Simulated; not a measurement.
## NaCl (001) on Ag(100): work function and capacitance

Aim: how a film of NaCl (001) changes the work function of Ag(100), and how thick it looks to a field.

Main program and level: unnamed code; plane-wave DFT, PBE-D3(BJ), built-in PAW.

## Step 1: Starting point

The cell holds 8 atoms: 8 Ag. Its edges and angles: a = 3.988 Å, b = 3.988 Å, c = 24.260 Å, α = 90.0°, β = 90.0°, γ = 90.0°. Vacuum lies along c.

## Step 2: The bare metal

The metal alone, strained to the film's lattice, gives the work function from which the change is counted. The dipole correction removes the false field that a one-sided slab makes across the periodic vacuum, so each face gets a flat vacuum level of its own.

Input file input.yaml:

```yaml
crystal:
  lattice:
    - [3.98808225, 0.0, 0.0]
    - [0.0, 3.98808225, 0.0]
    - [0.0, 0.0, 24.2601094764]
  atoms:
    - { symbol: Ag, position: [0.0, 0.5, 0.3709793647] }
    - { symbol: Ag, position: [0.5, 0.0, 0.3709793647] }
    - { symbol: Ag, position: [0.0, 0.0, 0.4569931216] }
    - { symbol: Ag, position: [0.5, 0.5, 0.4569931216] }
    - { symbol: Ag, position: [0.0, 0.5, 0.5430068784] }
    - { symbol: Ag, position: [0.5, 0.0, 0.5430068784] }
    - { symbol: Ag, position: [0.0, 0.0, 0.6290206353] }
    - { symbol: Ag, position: [0.5, 0.5, 0.6290206353] }
kpoints:
  mp_grid: { grid: [8, 8, 1] }
hamiltonian:
  xc: pbe
  dispersion: d3bj
scf:
  occupations: { method: fermi_dirac, width: 0.1 }
  convergence: { dr2_threshold: 1.0e-09 }
efield:
  axis: 3
  dipole_correction: true
  ramp_position: 0.97
  ramp_width: 0.06
relax:
  f_tol: 0.01
  max_steps: 90
  constraints: [{ sites: [0, 1, 2, 3] }]
output:
  write_potential: true
  write_density: true
  volumetric_format: npy
```

Launch:

```
> dft run input.yaml --threads 4 --pin off --max-ram 12288MiB --backend cpu --events-out ev --progress --plain --runs-dir out
```

Numbers of over 12 decimals in the logs are rounded to 6 here.

Log:

```text
Engine: dft, aarch64-unknown-linux-gnu
Pseudopotentials: kind: paw
Pseudopotential: Ag, paw, valence charge 19, recommended cutoff 420 eV (normal), Ag.paw
Functional definition: PBE
  parameter kappa = 0.804
  parameter beta = 0.066725
  exchange = pbe_x(kappa = kappa, mu = beta*pi^2/3)
  correlation = pbe_c(beta = beta)
Crystal: 8 atoms, lattice volume = 385.852 Å³
Basis set: ecut = 420 eV, 7561 PW (Γ), exchange–correlation on 54×54×360 points (8 copies of the dense FFT grid, shifted against one another)
Bands: 92, of which v1, the nominal top of the filled ones, is band 76 counted from 1 (75 counted from 0)
Symmetry: 16 space group operations
k-points: 15 of 64
Non-local potential: Ag, projectors of the file, l = 0: 3, l = 1: 2, l = 2: 2, l = 3: 1
PAW form: soft (Blöchl's): semilocal exchange-correlation on the pseudo side does not see the compensation charge
PAW one-centre angular grid: Ag, 590 points (default); XC on 64 Gauss nodes
Initial density: superposition of atomic densities (neutral atoms: chi_scale 0, normalization atom), corrected by the library's trained network
Initial wavefunctions: pseudopotential atomic-orbital guess
Functional: x = pbe(κ = 0.804, μ = 0.219515), c = pbe(β = 0.066725)
SCF iter   1: F=—  HF=-60726.121403 eV  |F-HF|=—  |Δ(HF+E_count)|=         —  Δρ=9.81e-4  dr2=1.67e-2  ethr=1.77e-3  p=-0.000 e·Å  D=-6.28e-14 V/Å  ΔV_dip=0.00 eV  dr2_dipole=6.41e-8  V_vac-E_F(+/−)=4.22/4.22 eV  ⟨swp⟩=7.0  Hψ=5539  notcnv=0  defer=38
efield: sawtooth ramp at fractional position 0.9700 (set: `efield.ramp_position`, or a place that a band, a saddle search or an elastic batch's reference lends), width 0.0600; the density the first Hamiltonian is built on has a dipole p = -0.000 e·Å; the dipole correction subtracts the counter field D = -6.28e-14 V/Å, which shifts the + side's vacuum level by +0.00 eV against the − side's; the planar-averaged density in the ramp window peaks in size at 3.8e-6 e/Å³
preconditioner: auto → LDOS  [metal: Δε(μ)=0.089 eV  Ē_g=9.182 eV  σ=0.100 eV  W_gap=0.22  n_scr=90 (ndim 8)  ℏωp=17.7 eV  f_vac=0.606  D(μ)=3.11/eV (n_scr^D=8)  β→1.0]
SCF iter   2: F=—  HF=-60726.131757 eV  |F-HF|=—  |Δ(HF+E_count)|=   1.04e-2  Δρ=7.76e-4  dr2=2.48e-3  ethr=1.10e-5  p=0.000 e·Å  D=2.44e-6 V/Å  ΔV_dip=-0.00 eV  dr2_dipole=7.91e-8  V_vac-E_F(+/−)=4.29/4.29 eV  ⟨swp⟩=2.5  Hψ=2963  notcnv=0  defer=83
SCF iter   3: F=—  HF=-60726.131444 eV  |F-HF|=—  |Δ(HF+E_count)|=   3.14e-4  Δρ=5.46e-4  dr2=1.16e-3  ethr=1.63e-6  p=0.000 e·Å  D=6.38e-7 V/Å  ΔV_dip=-0.00 eV  dr2_dipole=3.22e-9  V_vac-E_F(+/−)=4.29/4.29 eV  ⟨swp⟩=2.5  Hψ=2487  notcnv=0  defer=83
SCF iter   4: F=—  HF=-60726.131199 eV  |F-HF|=—  |Δ(HF+E_count)|=   2.45e-4  Δρ=1.39e-4  dr2=1.44e-4  ethr=7.65e-7  p=-0.000 e·Å  D=-3.19e-7 V/Å  ΔV_dip=0.00 eV  dr2_dipole=2.27e-10  V_vac-E_F(+/−)=4.29/4.29 eV  ⟨swp⟩=2.1  Hψ=2024  notcnv=0  defer=83
SCF iter   5: F=—  HF=-60726.131183 eV  |F-HF|=—  |Δ(HF+E_count)|=   1.58e-5  Δρ=4.93e-5  dr2=9.12e-6  ethr=9.46e-8  p=-0.000 e·Å  D=-2.23e-8 V/Å  ΔV_dip=0.00 eV  dr2_dipole=2.04e-11  V_vac-E_F(+/−)=4.30/4.30 eV  ⟨swp⟩=2.0  Hψ=1914  notcnv=0  defer=83
SCF iter   6: F=—  HF=-60726.131674 eV  |F-HF|=—  |Δ(HF+E_count)|=   4.91e-4  Δρ=1.09e-5  dr2=4.79e-7  ethr=6.00e-9  p=-0.000 e·Å  D=-1.33e-7 V/Å  ΔV_dip=0.00 eV  dr2_dipole=1.22e-11  V_vac-E_F(+/−)=4.30/4.30 eV  ⟨swp⟩=2.5  Hψ=2529  notcnv=0  defer=83
SCF iter   7: F=—  HF=-60726.131674 eV  |F-HF|=—  |Δ(HF+E_count)|=   8.30e-8  Δρ=3.45e-6  dr2=4.77e-8  ethr=3.15e-10  p=-0.000 e·Å  D=-1.26e-8 V/Å  ΔV_dip=0.00 eV  dr2_dipole=2.13e-12  V_vac-E_F(+/−)=4.30/4.30 eV  ⟨swp⟩=2.3  Hψ=2276  notcnv=0  defer=83
SCF iter   8: F=—  HF=-60726.131674 eV  |F-HF|=—  |Δ(HF+E_count)|=   1.67e-8  Δρ=1.37e-6  dr2=6.84e-9  ethr=3.14e-11  p=-0.000 e·Å  D=-2.06e-8 V/Å  ΔV_dip=0.00 eV  dr2_dipole=6.42e-12  V_vac-E_F(+/−)=4.30/4.30 eV  ⟨swp⟩=2.0  Hψ=2117  notcnv=0  defer=83
SCF iter   9: F=-60726.131674 eV  HF=-60726.131674 eV  |F-HF|=2.97e-9  |Δ(HF+E_count)|=   5.83e-9  Δρ=3.81e-7  dr2=7.42e-10  ethr=1.00e-12  p=0.000 e·Å  D=7.63e-9 V/Å  ΔV_dip=-0.00 eV  dr2_dipole=1.39e-12  V_vac-E_F(+/−)=4.30/4.30 eV  ⟨swp⟩=8.1  Hψ=7872  notcnv=0
SCF 1 converged in 9 iterations: F = -60726.131674 eV  dr2 = 7.42e-10
  greatest PAW one-centre occupation: 1.000 electrons in one spin orbital (limit 2), on the Ag atom at site 3 (counted from 0), in its partial waves of l = 0
relax step   1: F+E_penalty+E_count = -60726.13167374 eV  Δ(F+E_penalty+E_count) = +0.000e0 eV  max|allowed force component| = 5.882e-2 eV/Å  Δτ_max = 0.0000 Å  (9 SCF iters, accepted)
Initial density: handed on by an earlier stage of this run
Initial wavefunctions: those handed on with the density
iter 1 solved again at ethr=9.46e-6 eV; its pass at ethr=3.10e-3 eV (dr2=1.44e-2 eV) is discarded
SCF iter   1: F=—  HF=-60726.137678 eV  |F-HF|=—  |Δ(HF+E_count)|=         —  Δρ=1.87e-3  dr2=1.30e-2  ethr=9.46e-6  p=-0.000 e·Å  D=-3.56e-7 V/Å  ΔV_dip=0.00 eV  dr2_dipole=4.09e-5  V_vac-E_F(+/−)=4.30/4.30 eV  ⟨swp⟩=2.3  Hψ=4807  notcnv=0  defer=100
efield: sawtooth ramp at fractional position 0.9700 (set: `efield.ramp_position`, or a place that a band, a saddle search or an elastic batch's reference lends), width 0.0600; the density the first Hamiltonian is built on has a dipole p = -0.000 e·Å; the dipole correction subtracts the counter field D = -3.56e-7 V/Å, which shifts the + side's vacuum level by +0.00 eV against the − side's; the planar-averaged density in the ramp window peaks in size at 2.4e-6 e/Å³
preconditioner: auto → LDOS  [metal: Δε(μ)=0.075 eV  Ē_g=9.167 eV  σ=0.100 eV  W_gap=0.18  n_scr=90 (ndim 8)  ℏωp=17.7 eV  f_vac=0.603  D(μ)=3.08/eV (n_scr^D=8)  β→1.0]
SCF iter   2: F=—  HF=-60726.136723 eV  |F-HF|=—  |Δ(HF+E_count)|=   9.54e-4  Δρ=1.56e-3  dr2=1.84e-2  ethr=8.58e-6  p=0.002 e·Å  D=9.85e-4 V/Å  ΔV_dip=-0.02 eV  dr2_dipole=2.86e-3  V_vac-E_F(+/−)=4.27/4.30 eV  ⟨swp⟩=2.0  Hψ=2367  notcnv=0  defer=100
SCF iter   3: F=—  HF=-60726.133280 eV  |F-HF|=—  |Δ(HF+E_count)|=   3.44e-3  Δρ=2.95e-4  dr2=1.03e-3  ethr=8.58e-6  p=-0.000 e·Å  D=-1.12e-4 V/Å  ΔV_dip=0.00 eV  dr2_dipole=2.44e-4  V_vac-E_F(+/−)=4.30/4.30 eV  ⟨swp⟩=2.0  Hψ=2136  notcnv=0  defer=100
SCF iter   4: F=—  HF=-60726.133339 eV  |F-HF|=—  |Δ(HF+E_count)|=   5.93e-5  Δρ=3.80e-4  dr2=5.04e-4  ethr=6.78e-7  p=-0.000 e·Å  D=-2.01e-4 V/Å  ΔV_dip=0.00 eV  dr2_dipole=1.33e-5  V_vac-E_F(+/−)=4.30/4.30 eV  ⟨swp⟩=2.1  Hψ=2338  notcnv=0  defer=100
SCF iter   5: F=—  HF=-60726.133205 eV  |F-HF|=—  |Δ(HF+E_count)|=   1.34e-4  Δρ=2.95e-5  dr2=4.88e-6  ethr=3.32e-7  p=-0.001 e·Å  D=-3.94e-4 V/Å  ΔV_dip=0.01 eV  dr2_dipole=1.20e-6  V_vac-E_F(+/−)=4.31/4.30 eV  ⟨swp⟩=2.1  Hψ=2334  notcnv=0  defer=100
SCF iter   6: F=—  HF=-60726.133781 eV  |F-HF|=—  |Δ(HF+E_count)|=   5.76e-4  Δρ=7.91e-6  dr2=3.05e-7  ethr=3.21e-9  p=-0.001 e·Å  D=-4.10e-4 V/Å  ΔV_dip=0.01 eV  dr2_dipole=2.24e-8  V_vac-E_F(+/−)=4.31/4.30 eV  ⟨swp⟩=2.7  Hψ=2193  notcnv=0  defer=100
SCF iter   7: F=—  HF=-60726.133782 eV  |F-HF|=—  |Δ(HF+E_count)|=   8.32e-8  Δρ=2.47e-6  dr2=2.42e-8  ethr=2.01e-10  p=-0.001 e·Å  D=-4.09e-4 V/Å  ΔV_dip=0.01 eV  dr2_dipole=2.24e-9  V_vac-E_F(+/−)=4.31/4.30 eV  ⟨swp⟩=2.0  Hψ=1955  notcnv=0  defer=100
SCF iter   8: F=—  HF=-60726.133782 eV  |F-HF|=—  |Δ(HF+E_count)|=   3.69e-8  Δρ=8.87e-7  dr2=2.77e-9  ethr=1.59e-11  p=-0.001 e·Å  D=-4.10e-4 V/Å  ΔV_dip=0.01 eV  dr2_dipole=4.11e-11  V_vac-E_F(+/−)=4.31/4.30 eV  ⟨swp⟩=2.2  Hψ=2184  notcnv=0  defer=100
SCF iter   9: F=-60726.133782 eV  HF=-60726.133782 eV  |F-HF|=1.83e-9  |Δ(HF+E_count)|=   6.82e-9  Δρ=3.52e-7  dr2=3.43e-10  ethr=1.00e-12  p=-0.001 e·Å  D=-4.09e-4 V/Å  ΔV_dip=0.01 eV  dr2_dipole=1.06e-11  V_vac-E_F(+/−)=4.31/4.30 eV  ⟨swp⟩=8.0  Hψ=7803  notcnv=0
SCF 2 converged in 9 iterations: F = -60726.133782 eV  dr2 = 3.43e-10
relax step   2: F+E_penalty+E_count = -60726.13378161 eV  Δ(F+E_penalty+E_count) = -2.108e-3 eV  max|allowed force component| = 4.324e-2 eV/Å  Δτ_max = 0.0773 Å  (9 SCF iters, accepted)
SCF iter   1: F=—  HF=-60726.135983 eV  |F-HF|=—  |Δ(HF+E_count)|=         —  Δρ=8.12e-4  dr2=2.69e-3  ethr=1.59e-5  p=-0.001 e·Å  D=-4.09e-4 V/Å  ΔV_dip=0.01 eV  dr2_dipole=7.34e-5  V_vac-E_F(+/−)=4.31/4.30 eV  ⟨swp⟩=3.3  Hψ=3297  notcnv=0  defer=101
efield: sawtooth ramp at fractional position 0.9700 (set: `efield.ramp_position`, or a place that a band, a saddle search or an elastic batch's reference lends), width 0.0600; the density the first Hamiltonian is built on has a dipole p = -0.001 e·Å; the dipole correction subtracts the counter field D = -4.09e-4 V/Å, which shifts the + side's vacuum level by +0.01 eV against the − side's; the planar-averaged density in the ramp window peaks in size at 2.8e-6 e/Å³
preconditioner: auto → LDOS  [metal: Δε(μ)=0.085 eV  Ē_g=9.172 eV  σ=0.100 eV  W_gap=0.20  n_scr=90 (ndim 8)  ℏωp=17.7 eV  f_vac=0.604  D(μ)=3.10/eV (n_scr^D=8)  β→1.0]
SCF iter   2: F=—  HF=-60726.135860 eV  |F-HF|=—  |Δ(HF+E_count)|=   1.23e-4  Δρ=7.20e-4  dr2=3.48e-3  ethr=1.77e-6  p=-0.002 e·Å  D=-7.69e-4 V/Å  ΔV_dip=0.02 eV  dr2_dipole=3.33e-4  V_vac-E_F(+/−)=4.32/4.30 eV  ⟨swp⟩=2.1  Hψ=2652  notcnv=0  defer=101
SCF iter   3: F=—  HF=-60726.135177 eV  |F-HF|=—  |Δ(HF+E_count)|=   6.83e-4  Δρ=1.44e-4  dr2=1.50e-4  ethr=1.77e-6  p=-0.001 e·Å  D=-3.11e-4 V/Å  ΔV_dip=0.01 eV  dr2_dipole=1.57e-5  V_vac-E_F(+/−)=4.31/4.30 eV  ⟨swp⟩=2.0  Hψ=2109  notcnv=0  defer=101
SCF iter   4: F=—  HF=-60726.135174 eV  |F-HF|=—  |Δ(HF+E_count)|=   2.63e-6  Δρ=1.57e-4  dr2=8.28e-5  ethr=9.84e-8  p=-0.001 e·Å  D=-3.15e-4 V/Å  ΔV_dip=0.01 eV  dr2_dipole=1.09e-6  V_vac-E_F(+/−)=4.31/4.30 eV  ⟨swp⟩=2.5  Hψ=2374  notcnv=0  defer=101
SCF iter   5: F=—  HF=-60726.135143 eV  |F-HF|=—  |Δ(HF+E_count)|=   3.10e-5  Δρ=1.20e-5  dr2=1.36e-6  ethr=5.45e-8  p=-0.001 e·Å  D=-2.54e-4 V/Å  ΔV_dip=0.01 eV  dr2_dipole=2.20e-7  V_vac-E_F(+/−)=4.31/4.30 eV  ⟨swp⟩=2.0  Hψ=2336  notcnv=0  defer=101
SCF iter   6: F=—  HF=-60726.135693 eV  |F-HF|=—  |Δ(HF+E_count)|=   5.50e-4  Δρ=3.79e-6  dr2=4.37e-8  ethr=8.96e-10  p=-0.001 e·Å  D=-2.46e-4 V/Å  ΔV_dip=0.01 eV  dr2_dipole=4.07e-10  V_vac-E_F(+/−)=4.30/4.30 eV  ⟨swp⟩=2.1  Hψ=1983  notcnv=0  defer=101
SCF iter   7: F=—  HF=-60726.135693 eV  |F-HF|=—  |Δ(HF+E_count)|=   3.71e-8  Δρ=1.38e-6  dr2=8.37e-9  ethr=2.87e-11  p=-0.001 e·Å  D=-2.47e-4 V/Å  ΔV_dip=0.01 eV  dr2_dipole=1.63e-10  V_vac-E_F(+/−)=4.30/4.30 eV  ⟨swp⟩=2.0  Hψ=1959  notcnv=0  defer=101
SCF iter   8: F=-60726.135693 eV  HF=-60726.135693 eV  |F-HF|=3.00e-9  |Δ(HF+E_count)|=   7.30e-9  Δρ=4.52e-7  dr2=6.54e-10  ethr=1.00e-12  p=-0.001 e·Å  D=-2.47e-4 V/Å  ΔV_dip=0.01 eV  dr2_dipole=1.78e-12  V_vac-E_F(+/−)=4.30/4.30 eV  ⟨swp⟩=6.5  Hψ=8171  notcnv=0
SCF 3 converged in 8 iterations: F = -60726.135693 eV  dr2 = 6.54e-10
relax step   3: F+E_penalty+E_count = -60726.13569331 eV  Δ(F+E_penalty+E_count) = -1.912e-3 eV  max|allowed force component| = 3.337e-3 eV/Å  Δτ_max = 0.0329 Å  (8 SCF iters, accepted)
NSCF: frozen V_eff on 15 k-points
the band table was solved once a step of the walk had ended and its energy, with any forces and stress, was formed, with the checks that follow a solve (7323 applications of the Hamiltonian). They found nothing against the state; the energy, forces and stress were not computed again (output.eigenvalues in the input reference)
WARN: The input density's exchange-correlation potential varies sharply where the density is thin. Do not read a vacuum level from v_tot or v_xc, or from such a field of the output density. On a cell that repeats whose density bears no net charge and no dipole along the vacuum's axis use v_es (v_loc + v_h of the components); under efield.dipole_correction with no amplitude use v_es + v_field, which holds any external [...]
SCF converged after 8 iterations
Free energy (F): -60726.135693 eV
Harris-Foulkes:  -60726.135693 eV  (|F-HF|=3.00e-9)
Internal energy: -60726.036192 eV  (E = F + TS)
E sigma→0 (E₀):  -60726.085943 eV
Entropy (-TS):   -0.099502 eV (-12.438 meV/atom)
Fermi energy:    3.413808 eV
Dipole field:    D = -0.000248 V/Å  (p = -0.000529 e·Å, saw-weighted, corrected)
Work function:   Φ+ = 4.3049 eV   Φ− = 4.2988 eV
Levels:          The Fermi level and band energies are counted from a zero that moves with the ramp; work functions are not
--- Per-component energies (eV) ---
  E_band       = -3987.625007
  E_kinetic    = 4221.164514
  E_local      = -249669.055246  (includes V_loc(G=0)·N_el)
  E_nonlocal   = 641.257749
  E_hartree    = 122996.047062
  E_xc         = -1477.626742
  E_vxc        = -1877.177076  (∫ρ·V_xc dr)
  E_paw        = -31218.190267  (= ΣΔE_a)
  E_vpaw       = -3295.913523  (= ΣTr[D̂ρ^β])
  E_aug_tail   = 0.002512  (compensation charges beyond the density's cutoff)
  E_efield     = 0.000000  (sawtooth field / dipole correction)
  E_vefield    = 0.000702  (∫n·V_field dr)
  E_ewald      = 93783.879656
  E_disp       = -3.515429  (pairwise vdW)
  E_smearing   = -0.099502  (= −TS)
  E_closure    = -0.000000  (closes the sum)
  Σ components = -60726.135693   (vs F -60726.135693, Δ=0.00e0)
--- Forces (eV/Å), atoms counted from 1 ---
  atom   1  Ag    -0.00000000     0.00000000    -0.04803815
  atom   2  Ag    -0.00000000     0.00000000    -0.04803815
  atom   3  Ag     0.00000000    -0.00000000     0.04415711
  atom   4  Ag     0.00000000     0.00000000     0.04415711
  atom   5  Ag     0.00000000     0.00000000     0.00333739
  atom   6  Ag     0.00000000     0.00000000     0.00333739
  atom   7  Ag    -0.00000000    -0.00000000     0.00053917
  atom   8  Ag    -0.00000000    -0.00000000     0.00053917
  max |Σ_I F_I| component: 8.96e-6 eV/Å
--- Band table (eV; the first three rows and the last of 15) ---
  k-point 0: bands = [... 72 lower, 0.7303, 1.0047, 1.0148, 2.9520, 4.3791, 6.0537, 6.0537, 7.5362, ... 12 higher]
  k-point 1: bands = [... 72 lower, 0.8198, 0.8452, 0.9224, 3.2034, 4.7218, 4.9966, 6.4641, 6.6713, ... 12 higher]
  k-point 2: bands = [... 72 lower, 0.4351, 0.5033, 1.5661, 3.1733, 3.8590, 4.7220, 5.5843, 6.6542, ... 12 higher]
  k-point 14: bands = [... 72 lower, 3.0583, 3.0583, 3.0631, 3.0631, 3.5751, 3.5751, 3.5856, 3.5856, ... 12 higher]
--- Relaxed structure (3 steps of the walk, 3 accepted, 0 SCFs on fresh bases) ---
  F+E_penalty+E_count = -60726.13569331 eV   max|allowed force component| = 3.337e-3 eV/Å
  atoms:
    - { symbol: Ag, position: [0.0, 0.5, 0.370979] }
    - { symbol: Ag, position: [0.5, 0.0, 0.370979] }
    - { symbol: Ag, position: [0.0, 0.0, 0.456993] }
    - { symbol: Ag, position: [0.5, 0.5, 0.456993] }
    - { symbol: Ag, position: [0, 0.5, 0.544244] }
    - { symbol: Ag, position: [0.5, 0, 0.544244] }
    - { symbol: Ag, position: [0, 0, 0.630853] }
    - { symbol: Ag, position: [0.5, 0.5, 0.630853] }
```

Elapsed: 40 s, on 4 threads of Arm Neoverse V1, shared host; peak memory 1.1 GiB.

Relaxation path:

```tsv
step	energy less that of the first step (eV)	largest force component (eV/Å)
1	0.0000	0.0588
2	-0.0021	0.0432
3	-0.0040	0.0033
```

The run keeps the 16 symmetry operations that it works with, so distortions that break them were not tested.

The atoms that moved most (Å):

```tsv
atom	dx	dy	dz	length
Ag7	0.000	0.000	0.044	0.044
Ag8	0.000	0.000	0.044	0.044
Ag5	0.000	0.000	0.030	0.030
Ag6	0.000	0.000	0.030	0.030
```

Final coordinates:

```cif
data_structure
_symmetry_space_group_name_H-M 'P 1'
_symmetry_Int_Tables_number 1
_cell_length_a 3.9881
_cell_length_b 3.9881
_cell_length_c 24.2601
_cell_angle_alpha 90.000
_cell_angle_beta 90.000
_cell_angle_gamma 90.000
_cell_volume 385.85
loop_
_atom_site_label
_atom_site_type_symbol
_atom_site_fract_x
_atom_site_fract_y
_atom_site_fract_z
_atom_site_occupancy
Ag1 Ag 0.00000 0.50000 0.37098 1
Ag2 Ag 0.50000 0.00000 0.37098 1
Ag3 Ag 0.00000 0.00000 0.45699 1
Ag4 Ag 0.50000 0.50000 0.45699 1
Ag5 Ag 0.00000 0.50000 0.54424 1
Ag6 Ag 0.50000 0.00000 0.54424 1
Ag7 Ag 0.00000 0.00000 0.63085 1
Ag8 Ag 0.50000 0.50000 0.63085 1
```

Numbers from this step:

* energy at zero smearing: -60726.0859 eV
* work function, upper face: 4.305 eV
* dipole along the normal: -5.29e-4 e·Å

Running mean over 2.087 and then 2.82 Å of the planar mean; the ramp of the sawtooth is left out. Table of electron's electrostatic potential energy less the Fermi level by z:

z (Å), electron's electrostatic potential energy less the Fermi level (eV) and a bar from the least value:
```
        3       4.30 ##############################
        4       4.30 ##############################
        5       4.28 ##############################
        6       4.02 #############################
        7       2.18 ########################
        8      -1.33 ##############
        9      -4.71 #####
       10      -6.24 
       11      -6.35 
       12      -6.34 
       13      -6.31 
       14      -6.27 
       15      -5.38 ###
       16      -2.42 ###########
       17       1.19 #####################
       18       3.72 ############################
       19       4.26 ##############################
       20       4.30 ##############################
       21       4.30 ##############################
```

The relaxation took 3 steps and lowered the energy by 0.0040 eV; the largest force on the free atoms ends at 0.0033 eV/Å.

The work function of the upper face is 4.30 eV.

[end of part 1 of 5]

[Logs are printed without paths, hosts, clocks, repeated set-up lines and the standing remarks that a program may print on its own settings, such as how far it seeks lower states.]

[Hosts, paths, dates, database ids (printed as entryN), source tags and the programs' standing remarks are cut or masked in the printed files.]

[Maps of the electrostatic potential energy from the program leave out the sawtooth potential of an applied field or a dipole correction, so their vacuum need not be flat; planar profiles and work functions include it.]
